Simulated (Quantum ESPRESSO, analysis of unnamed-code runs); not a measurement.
Records of electronic-structure calculations.

```json
{"subject": "Si (Fd-3m):C_Si (0), modes by finite differences (Quantum ESPRESSO)", "lattice_ang": [[-5.4004, 5.4004, 5.4004], [5.4004, -5.4004, 5.4004], [5.4004, 5.4004, -5.4004]], "atoms": [["Si", 0.0027, 0.0023, 0.007], ["Si", 0.9963, 0.2517, 0.7495], ["Si", 0.9957, 0.4987, 0.5035], ["Si", 0.0033, 0.7555, 0.2533], ["Si", 0.2536, 0.9954, 0.7495], ["Si", 0.288, 0.2876, 0.5376], ["Si", 0.2533, 0.4988, 0.2456], ["Si", 0.2436, 0.7472, 0.9969], ["Si", 0.4992, 0.9951, 0.5034], ["Si", 0.4998, 0.2521, 0.2462], ["Si", 0.4993, 0.499, 0.9624], ["Si", 0.4997, 0.711, 0.7494], ["Si", 0.757, 0.0027, 0.2529], ["Si", 0.7472, 0.2437, 0.9969], ["Si", 0.7126, 0.499, 0.7494], ["Si", 0.7472, 0.747, 0.4933], ["Si", 0.0009, 0.9992, 0.7509], ["Si", 0.0122, 0.2564, 0.5072], ["Si", 0.0007, 0.4994, 0.2509], ["Si", 0.9876, 0.7442, 0.9952], ["Si", 0.2567, 0.0118, 0.5069], ["Si", 0.2572, 0.2563, 0.2617], ["Si", 0.2539, 0.4996, 0.9916], ["Si", 0.2546, 0.7413, 0.7495], ["Si", 0.5009, 0.9995, 0.2509], ["Si", 0.4998, 0.2538, 0.9924], ["C", 0.5007, 0.4992, 0.7505], ["Si", 0.4997, 0.7412, 0.5043], ["Si", 0.7443, 0.9874, 0.9943], ["Si", 0.7425, 0.2535, 0.7493], ["Si", 0.7419, 0.4997, 0.5041], ["Si", 0.7451, 0.7443, 0.2373]], "method": "Quantum ESPRESSO plane-wave DFT, LDA, GBRV 1.5 LDA potentials; relaxation of all atoms of a defect supercell at fixed charge in a uniform background (and 2 further levels or steps)", "program": "Quantum ESPRESSO 7.5 and analysis of the unnamed code runs 0.2.0", "settings_of_one_run": "cutoff 612.256 eV, 72 bands, potential files Si: si_lda_v1.uspp.F.UPF, C: c_lda_v1.2.uspp.F.UPF, valence Si: 4.0, C: 4.0 e, potential kinds Si: us, C: us, LDA form PZ81", "cost": "31 runs, 10 min in all on 4 MPI ranks of Arm Neoverse V1, shared host (the runs of this entry)", "notes": "The program’s warnings: negative rho. Limits: harmonic modes at zero temperature, one cell at the zone centre, and LDA’s own bond lengths, which move frequencies by a few per cent; hydrogen in a bridge or a short hydrogen bond is strongly anharmonic, and modes on the outer displaced atoms depend on the cut.", "results": {"atoms_displaced": "5", "highest_modes": "598, 596, 594, 387 cm⁻¹", "highest_mode_lies_on": "C27, share 0.79"}}
```

[Logs are printed without paths, hosts, clocks, repeated set-up lines and the standing remarks that a program may print on its own settings, such as how far it seeks lower states.]

[Hosts, paths, dates, database ids (printed as entryN), source tags and the programs' standing remarks are cut or masked in the printed files.]
